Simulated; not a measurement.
# NaH/CaO: short-period superlattices, part 4 of 4

Wanted: band edges and complex bands along the stacking of NaH/CaO. The crystals are NaH rock salt(001) and CaO rock salt(001), on a common net of side 3.422 Å (+0.0 % and +0.2 % against typed lattice constants near PBE's). Layer spacings come from each crystal relaxed along the normal on that net, and the joins take the mean spacing. The stacks are then relaxed. The first steps treat the bulk crystals alone. LDA has lattice constants of its own, so the true strain differs.

LDA DFT, plane waves, PAW files (the session's first sound run).

So far, gap on path (eV): step 3 (band edges, strain -0.0001, crystal NaH rock salt(001)) 3.44; step 5 (the bulk crystal and its band edges, strain 0.002, crystal CaO rock salt(001)) 3.31; step 7 (band edges of the superlattice, atomic layers of each crystal 2×4, k-mesh 8×8×2) 3.43; step 10 (band edges of the superlattice, atomic layers of each crystal 2×2, k-mesh 8×8×4) 3.73.

## Step 11: Minibands and complex bands along the stacking, atomic layers of each crystal 2×2, k-mesh 8×8×4

This step: LDA DFT, plane waves, PAW files; complex bands by layer matching along the plane's normal.

The whole cell is now the period, so open channels are minibands and Im kz is the decay through the stack.

Contents of input.yaml:

```yaml
crystal:
  lattice:
    - [3.422, 0.0, 0.0]
    - [0.0, 3.422, 0.0]
    - [0.0, 0.0, 9.2677339548]
  atoms:
    - { symbol: H, position: [0.0, 0.0, 0.0029478306] }
    - { symbol: Na, position: [0.5, 0.5, -0.001078405] }
    - { symbol: H, position: [0.5, 0.5, 0.2462997397] }
    - { symbol: Na, position: [0.0, 0.0, 0.2503259753] }
    - { symbol: O, position: [0.0, 0.0, 0.5024086799] }
    - { symbol: Ca, position: [0.5, 0.5, 0.501719339] }
    - { symbol: O, position: [0.5, 0.5, 0.7468388904] }
    - { symbol: Ca, position: [0.0, 0.0, 0.7475282313] }
kpoints:
  mp_grid: { grid: [8, 8, 4] }
scf:
  occupations: { method: fixed }
  max_iter: 120
hamiltonian:
  xc: lda
output:
  eigenvalues: true
  transmission:
    leads: [[0, 0]]
    kpoints: [[0.0, 0.0], [-0.5, -0.5]]
    e_range: [-1.5, 5.23]
    de: 0.1
```

On the command line:

```sh
dft run input.yaml --threads 4 --pin off --max-ram 10240MiB --backend cpu --events-out ev --progress --plain --runs-dir out
```

Numbers of over 12 decimals in the logs are rounded to 6 here.

The program printed:

```text
[...]
Crystal: 8 atoms, lattice volume = 108.526 Å³
Basis set: ecut = 420 eV, 2147 PW (Γ)
Bands: 34, of which v1, the nominal top of the filled ones, is band 26 counted from 1 (25 counted from 0)
Symmetry: 16 space group operations
[...]
k-points: 45 of 256
[...]
SCF iter   1: F=—  HF=-7628.324723 eV  |F-HF|=—  |Δ(HF+E_count)|=         —  Δρ=1.44e-2  dr2=2.04e-1  ethr=1.77e-3  ⟨swp⟩=4.4  Hψ=6169  notcnv=0  defer=220
[...]
SCF iter   7: F=-7628.255458 eV  HF=-7628.255458 eV  |F-HF|=1.40e-8  |Δ(HF+E_count)|=   8.43e-8  Δρ=4.22e-6  dr2=1.87e-8  ethr=1.92e-10  ⟨swp⟩=10.5  Hψ=7198  notcnv=0
SCF 1 converged in 7 iterations: F = -7628.255458 eV  dr2 = 1.87e-8
[...]
transmission: 13 of 26 steps passed
transmission: 26 of 26 steps passed
SCF converged after 7 iterations
Free energy (F): -7628.255458 eV
[...]
Internal energy: -7628.255458 eV  (E = F + TS)
E sigma→0 (E₀):  -7628.255458 eV
Fermi energy:    4.240109 eV
[...]
--- Band table (eV; the first three rows and the last of 45) ---
  k-point 0: bands = [... 22 lower, 3.8229, 4.0556, 4.0556, 4.2401, 8.0058, 8.8670, 9.5039, 10.5079, ... 4 higher]
  k-point 1: bands = [... 22 lower, 3.8232, 3.9907, 4.0559, 4.0559, 8.0076, 9.1554, 9.4981, 10.3349, ... 4 higher]
  k-point 2: bands = [... 22 lower, 3.8230, 3.8230, 4.0558, 4.0558, 8.0094, 9.4923, 9.6151, 9.9995, ... 4 higher]
  k-point 44: bands = [... 22 lower, 3.4798, 3.4798, 4.1520, 4.1520, 8.2471, 8.2471, 8.9508, 8.9508, ... 4 higher]
--- Transmission ---
  basis      : 101 plane waves across, 13 finite elements along
  points     : 2, as listed
[...]
channels       : 0.000000e0 a spin
[...]
slowest decay  : 0.3099 /Å at (0.0000, 0.0000)
```

Run time: 6.8 s. Hardware: 4 threads of Arm Neoverse V1, shared host; peak memory 0.51 GiB.

This step gave:

```
decay constant at the filling level, zone centre          : 0.3099 Å⁻¹
decay constant at the filling level, slowest listed point : 0.3099 Å⁻¹
```

Lower lead, k parallel (0, 0); values up to 1.5 1/Å, a degenerate pair printed once or twice; energies at which all values exceed this have no row. Table of Im kz of the slowest decaying states by energy, zero at the highest filled level on the SCF mesh:

```csv
energy (eV),decay 1 (Å⁻¹),decay 2 (Å⁻¹),decay 3 (Å⁻¹),decay 4 (Å⁻¹)
-1.5000,0.265,0.502,1.46,1.47
-1.3000,0.0841,0.554,1.43,1.45
-1.0000,0.681,1.37,1.42,-
-0.8000,0.0514,0.716,1.33,1.40
-0.5000,0.749,1.12,1.27,1.36
-0.3000,0.763,0.983,1.32,1.34
0.0000,0.0104,0.778,1.23,1.31
0.2000,0.138,0.785,1.28,1.29
0.5000,0.207,0.793,1.25,1.32
0.7000,0.236,0.796,1.22,1.33
1.0000,0.267,0.799,1.19,1.34
1.2000,0.282,0.800,1.16,1.35
1.5000,0.298,0.799,1.12,1.31
1.7000,0.305,0.798,1.09,1.26
2.0000,0.311,0.796,1.04,1.22
2.2000,0.313,0.793,1.00,1.19
2.5000,0.311,0.789,0.947,1.16
2.7000,0.307,0.785,0.905,1.14
3.0000,0.296,0.779,0.833,1.10
3.2000,0.287,0.774,0.775,1.08
3.5000,0.267,0.654,0.766,1.04
3.7000,0.249,0.476,0.760,1.02
4.0000,0.214,0.562,0.750,0.980
4.2000,0.182,0.594,0.743,0.953
4.5000,0.104,0.590,0.732,0.911
4.7000,0.566,0.724,0.881,1.14
5.0000,0.486,0.713,0.833,1.09
```

Lower lead, k parallel (-0.5, -0.5); values up to 1.5 1/Å, a degenerate pair printed once or twice; energies at which all values exceed this have no row. The Im kz of the slowest decaying states by energy, zero at the highest filled level on the SCF mesh:

```csv
energy (eV),decay 1 (Å⁻¹),decay 2 (Å⁻¹),decay 3 (Å⁻¹)
-1.50,0.453,0.940,-
-1.30,0.383,0.421,-
-1.10,0.273,0.687,-
-1.00,0.160,0.160,0.665
-0.80,0.185,0.185,0.474
-0.60,0.244,0.617,-
-0.40,0.227,0.689,-
-0.20,0.0844,0.0845,0.717
-0.10,0.725,-,-
0.00,0.197,0.729,-
0.10,0.267,0.731,-
0.30,0.345,0.345,0.730
0.50,0.394,0.723,-
0.70,0.429,0.713,-
0.90,0.456,0.700,-
1.00,0.467,0.692,-
1.20,0.486,0.675,-
1.40,0.502,0.655,-
1.60,0.514,0.633,-
1.80,0.524,0.608,-
1.90,0.529,0.595,-
2.10,0.536,0.567,-
2.30,0.536,0.542,-
2.50,0.502,0.546,-
2.70,0.464,0.549,-
2.80,0.443,0.550,-
3.00,0.397,0.551,-
3.20,0.343,0.551,-
3.40,0.276,0.550,-
3.60,0.178,0.548,-
3.80,0.545,-,-
3.90,0.543,-,-
4.10,0.0843,0.539,-
4.30,0.111,0.534,-
4.50,0.0956,0.528,0.528
4.70,0.0237,0.521,-
4.80,0.517,-,-
5.00,0.508,-,-
5.20,0.499,-,-
```

At the listed wavevectors the last open channel is at -0.10 eV and the next at +3.80 eV on the grid. At +1.90 eV, the grid energy nearest the filling level (the middle of the gap on the SCF mesh), the slowest state at the listed wavevectors decays with κ = 0.310 Å⁻¹, its amplitude falling by e over 3.2 Å.

## Step 12: Relaxing the interfaces, stack NaH 4 / CaO 2, atomic layers of each crystal 4×2

This step: LDA DFT, plane waves, PAW files.

System of this step: NaH (4) / CaO (2). The cell holds 12 atoms: 4 H, 4 Na, 2 O and 2 Ca. Its edges and angles: a = 3.422 Å, b = 3.422 Å, c = 13.888 Å, α = 90.0°, β = 90.0°, γ = 90.0°. Regions: 0: NaH, 8 atoms (4 H and 4 Na); 1: CaO, 4 atoms (2 O and 2 Ca). The structure's axis is c.

The stack is relaxed at a fixed cell, since the spacings at the joins were only estimated. The total length stays as laid.

Contents of input.yaml:

```yaml
crystal:
  lattice:
    - [3.422, 0.0, 0.0]
    - [0.0, 3.422, 0.0]
    - [0.0, 0.0, 13.8876542949]
  atoms:
    - { symbol: H, position: [0.0, 0.0, 0.0] }
    - { symbol: Na, position: [0.5, 0.5, 0.0] }
    - { symbol: H, position: [0.5, 0.5, 0.1663319176] }
    - { symbol: Na, position: [0.0, 0.0, 0.1663319176] }
    - { symbol: H, position: [0.0, 0.0, 0.3326638352] }
    - { symbol: Na, position: [0.5, 0.5, 0.3326638352] }
    - { symbol: H, position: [0.5, 0.5, 0.4989957528] }
    - { symbol: Na, position: [0.0, 0.0, 0.4989957528] }
    - { symbol: O, position: [0.0, 0.0, 0.665829794] }
    - { symbol: Ca, position: [0.5, 0.5, 0.665829794] }
    - { symbol: O, position: [0.5, 0.5, 0.8331659588] }
    - { symbol: Ca, position: [0.0, 0.0, 0.8331659588] }
kpoints:
  mp_grid: { grid: [8, 8, 2] }
scf:
  occupations: { method: fixed }
  max_iter: 120
hamiltonian:
  xc: lda
output:
  eigenvalues: false
  forces: true
relax:
  f_tol: 0.02
  max_steps: 40
```

The program printed:

```text
[...]
Crystal: 12 atoms, lattice volume = 162.626 Å³
Basis set: ecut = 420 eV, 3195 PW (Γ)
Bands: 48, of which v1, the nominal top of the filled ones, is band 36 counted from 1 (35 counted from 0)
Symmetry: 16 space group operations
[...]
k-points: 30 of 128
[...]
- { symbol: H, position: [0.5, 0.5, 0.166145] }
    - { symbol: Na, position: [0, 0, 0.166897] }
    - { symbol: H, position: [0, 0, 0.332851] }
    - { symbol: Na, position: [0.5, 0.5, 0.332099] }
    - { symbol: H, position: [0.5, 0.5, 0.497038] }
    - { symbol: Na, position: [0, 0, 0.499296] }
    - { symbol: O, position: [0, 0, 0.667904] }
    - { symbol: Ca, position: [0.5, 0.5, 0.667523] }
    - { symbol: O, position: [0.5, 0.5, 0.831092] }
    - { symbol: Ca, position: [0, 0, 0.831473] }
[...]
[key lines of the parts left out:]
SCF converged after 6 iterations
Free energy (F): -10593.610944 eV
Fermi energy:    3.125573 eV
```

It took 9.8 s on 4 threads; peak memory 0.55 GiB; 37 s of CPU time.

Step by step:

```csv
step,energy less that of the first step (eV),largest force component (eV/Å)
1,0.0000,0.2667
2,0.0171,0.2862
3,-0.0144,0.0805
4,-0.0118,0.1551
5,-0.0154,0.0116
```

Relaxation steps 2, 4 were tried and not accepted.

The run keeps the 16 symmetry operations that it works with, so distortions that break them were not tested.

The atoms that moved most (Å):

```csv
atom,dx,dy,dz,length
O11,0.000,0.000,-0.029,0.029
O9,0.000,0.000,0.029,0.029
H7,0.000,0.000,-0.027,0.027
H1,0.000,0.000,0.027,0.027
Ca12,0.000,0.000,-0.024,0.024
Ca10,0.000,0.000,0.024,0.024
Na4,0.000,0.000,0.008,0.008
Na6,0.000,0.000,-0.008,0.008
```

The largest force component on a free atom ends at 0.012 eV/Å.

## Step 13: Band edges of the superlattice, atomic layers of each crystal 4×2, k-mesh 8×8×2

Another period, with its own band edges.

Contents of input.yaml:

```yaml
crystal:
  lattice:
    - [3.422, 0.0, 0.0]
    - [0.0, 3.422, 0.0]
    - [0.0, 0.0, 13.8876542949]
  atoms:
    - { symbol: H, position: [0.0, 0.0, 0.0019577317] }
    - { symbol: Na, position: [0.5, 0.5, -0.0002998931] }
    - { symbol: H, position: [0.5, 0.5, 0.1661445855] }
    - { symbol: Na, position: [0.0, 0.0, 0.1668970618] }
    - { symbol: H, position: [0.0, 0.0, 0.3328511673] }
    - { symbol: Na, position: [0.5, 0.5, 0.332098691] }
    - { symbol: H, position: [0.5, 0.5, 0.4970380211] }
    - { symbol: Na, position: [0.0, 0.0, 0.4992956459] }
    - { symbol: O, position: [0.0, 0.0, 0.6679039375] }
    - { symbol: Ca, position: [0.5, 0.5, 0.6675228044] }
    - { symbol: O, position: [0.5, 0.5, 0.8310918153] }
    - { symbol: Ca, position: [0.0, 0.0, 0.8314729484] }
kpoints:
  mp_grid: { grid: [8, 8, 2] }
  band_path: { path: [VBM, CBM], npoints: 24 }
scf:
  occupations: { method: fixed }
  max_iter: 120
hamiltonian:
  xc: lda
output:
  eigenvalues: true
  write_potential: true
  write_density: true
  volumetric_format: npy
```

The program printed:

```text
[...]
Crystal: 12 atoms, lattice volume = 162.626 Å³
Basis set: ecut = 420 eV, 3195 PW (Γ)
Bands: 48, of which v1, the nominal top of the filled ones, is band 36 counted from 1 (35 counted from 0)
Symmetry: 16 space group operations
[...]
k-points: 30 of 128
[...]
--- Band table (eV; the first three rows and the last of 30) ---
  k-point 0: bands = [... 32 lower, 2.6987, 2.9305, 2.9305, 3.1256, 6.8813, 7.8079, 8.3750, 8.9651, ... 8 higher]
  k-point 1: bands = [... 32 lower, 2.6989, 2.7739, 2.9305, 2.9305, 6.8813, 8.1831, 8.3749, 8.4118, ... 8 higher]
  k-point 2: bands = [... 32 lower, 2.5686, 2.6333, 2.7668, 3.1124, 7.2837, 8.0746, 8.6397, 9.1637, ... 8 higher]
  k-point 29: bands = [... 32 lower, 2.9510, 2.9510, 3.0591, 3.0591, 6.9710, 6.9710, 7.5779, 7.5779, ... 8 higher]
[key lines of the parts left out:]
SCF converged after 7 iterations
Free energy (F): -10593.610944 eV
Fermi energy:    3.125557 eV
```

Elapsed: 13 s, on 4 threads; peak memory 0.53 GiB; 52 s of CPU time.

The searched edges give 3.76 eV, as on the mesh.

Between step 7 and this run (NaH (4) / CaO (2) and atomic layers of each crystal 4×2) the value for the gap on path moves from 3.43 eV to 3.76 eV.

## Step 14: Minibands and complex bands along the stacking, atomic layers of each crystal 4×2

This step: LDA DFT, plane waves, PAW files; complex bands by layer matching along the plane's normal.

The whole cell is now the period, so open channels are minibands and Im kz is the decay through the stack.

Edit input.yaml of step 13 so:

```diff
@@ -20,3 +20,2 @@
   mp_grid: { grid: [8, 8, 2] }
-  band_path: { path: [VBM, CBM], npoints: 24 }
 scf:
@@ -28,4 +27,6 @@
   eigenvalues: true
-  write_potential: true
-  write_density: true
-  volumetric_format: npy
+  transmission:
+    leads: [[0, 0]]
+    kpoints: [[0.0, 0.0], [0.5, 0.0]]
+    e_range: [-1.5, 5.26]
+    de: 0.1
```

The program printed:

```text
[...]
Crystal: 12 atoms, lattice volume = 162.626 Å³
Basis set: ecut = 420 eV, 3195 PW (Γ)
Bands: 48, of which v1, the nominal top of the filled ones, is band 36 counted from 1 (35 counted from 0)
Symmetry: 16 space group operations
[...]
k-points: 30 of 128
[...]
k-point 2: bands = [... 32 lower, 2.5686, 2.6333, 2.7668, 3.1124, 7.2837, 8.0746, 8.6397, 9.1637, ... 8 higher]
  k-point 29: bands = [... 32 lower, 2.9510, 2.9510, 3.0591, 3.0591, 6.9710, 6.9710, 7.5779, 7.5779, ... 8 higher]
--- Transmission ---
  basis      : 101 plane waves across, 19 finite elements along
  points     : 2, as listed
[...]
channels       : 0.000000e0 a spin
[...]
slowest decay  : 0.3186 /Å at (0.0000, 0.0000)
[key lines of the parts left out:]
SCF converged after 7 iterations
Free energy (F): -10593.610944 eV
Fermi energy:    3.125557 eV
```

Wall time 9.1 s (4 threads); peak memory 0.55 GiB.

Lower lead, k parallel (0, 0); values up to 1.298 1/Å, a degenerate pair printed once or twice; energies at which all values exceed this have no row. Im kz of the slowest decaying states against energy, zero at the highest filled level on the SCF mesh:

```csv
energy (eV),decay 1 (Å⁻¹),decay 2 (Å⁻¹),decay 3 (Å⁻¹),decay 4 (Å⁻¹)
-1.500,0.183,0.754,-,-
-1.000,0.870,-,-,-
-0.500,0.0187,0.904,-,-
0.000,0.0109,0.914,-,-
0.500,0.209,0.913,-,-
1.000,0.272,0.906,1.29,-
1.500,0.305,0.896,1.23,-
2.000,0.320,0.883,1.16,-
2.500,0.321,0.867,1.09,-
3.000,0.308,0.848,0.993,-
3.500,0.279,0.828,0.854,1.26
4.000,0.228,0.782,0.806,1.18
4.500,0.127,0.779,0.782,1.11
5.000,0.688,0.758,1.03,1.28
```

At the listed wavevectors the last open channel is at -0.10 eV and the next at +3.90 eV on the grid. At +1.90 eV, the grid energy nearest the filling level (the middle of the gap on the SCF mesh), the slowest state at the listed wavevectors decays with κ = 0.319 Å⁻¹, its amplitude falling by e over 3.1 Å.

## Step 15: What came out

| Item | Value |
| --- | --- |
| gap, 2+4 layers | 3.43 eV |
| gap, 2+2 layers | 3.73 eV |
| gap, 4+2 layers | 3.76 eV |
| least decay at +1.74 eV, listed points, 2+4 layers | 0.303 Å⁻¹ |
| least decay at +1.90 eV, listed points, 2+2 layers | 0.310 Å⁻¹ |
| least decay at +1.90 eV, listed points, 4+2 layers | 0.319 Å⁻¹ |

The gap is smallest for 2+4 layers and largest for 4+2, a spread of 0.33 eV (3.43 to 3.76 eV). Both layers differ between these two. Thickening the second crystal alone, from 2 to 4 planes, takes the gap from 3.73 to 3.43 eV. A semilocal functional narrows gaps.

[Logs are printed without paths, hosts, clocks, repeated set-up lines and the standing remarks that a program may print on its own settings, such as how far it seeks lower states.]

[Hosts, paths, dates, database ids (printed as entryN), source tags and the programs' standing remarks are cut or masked in the printed files.]
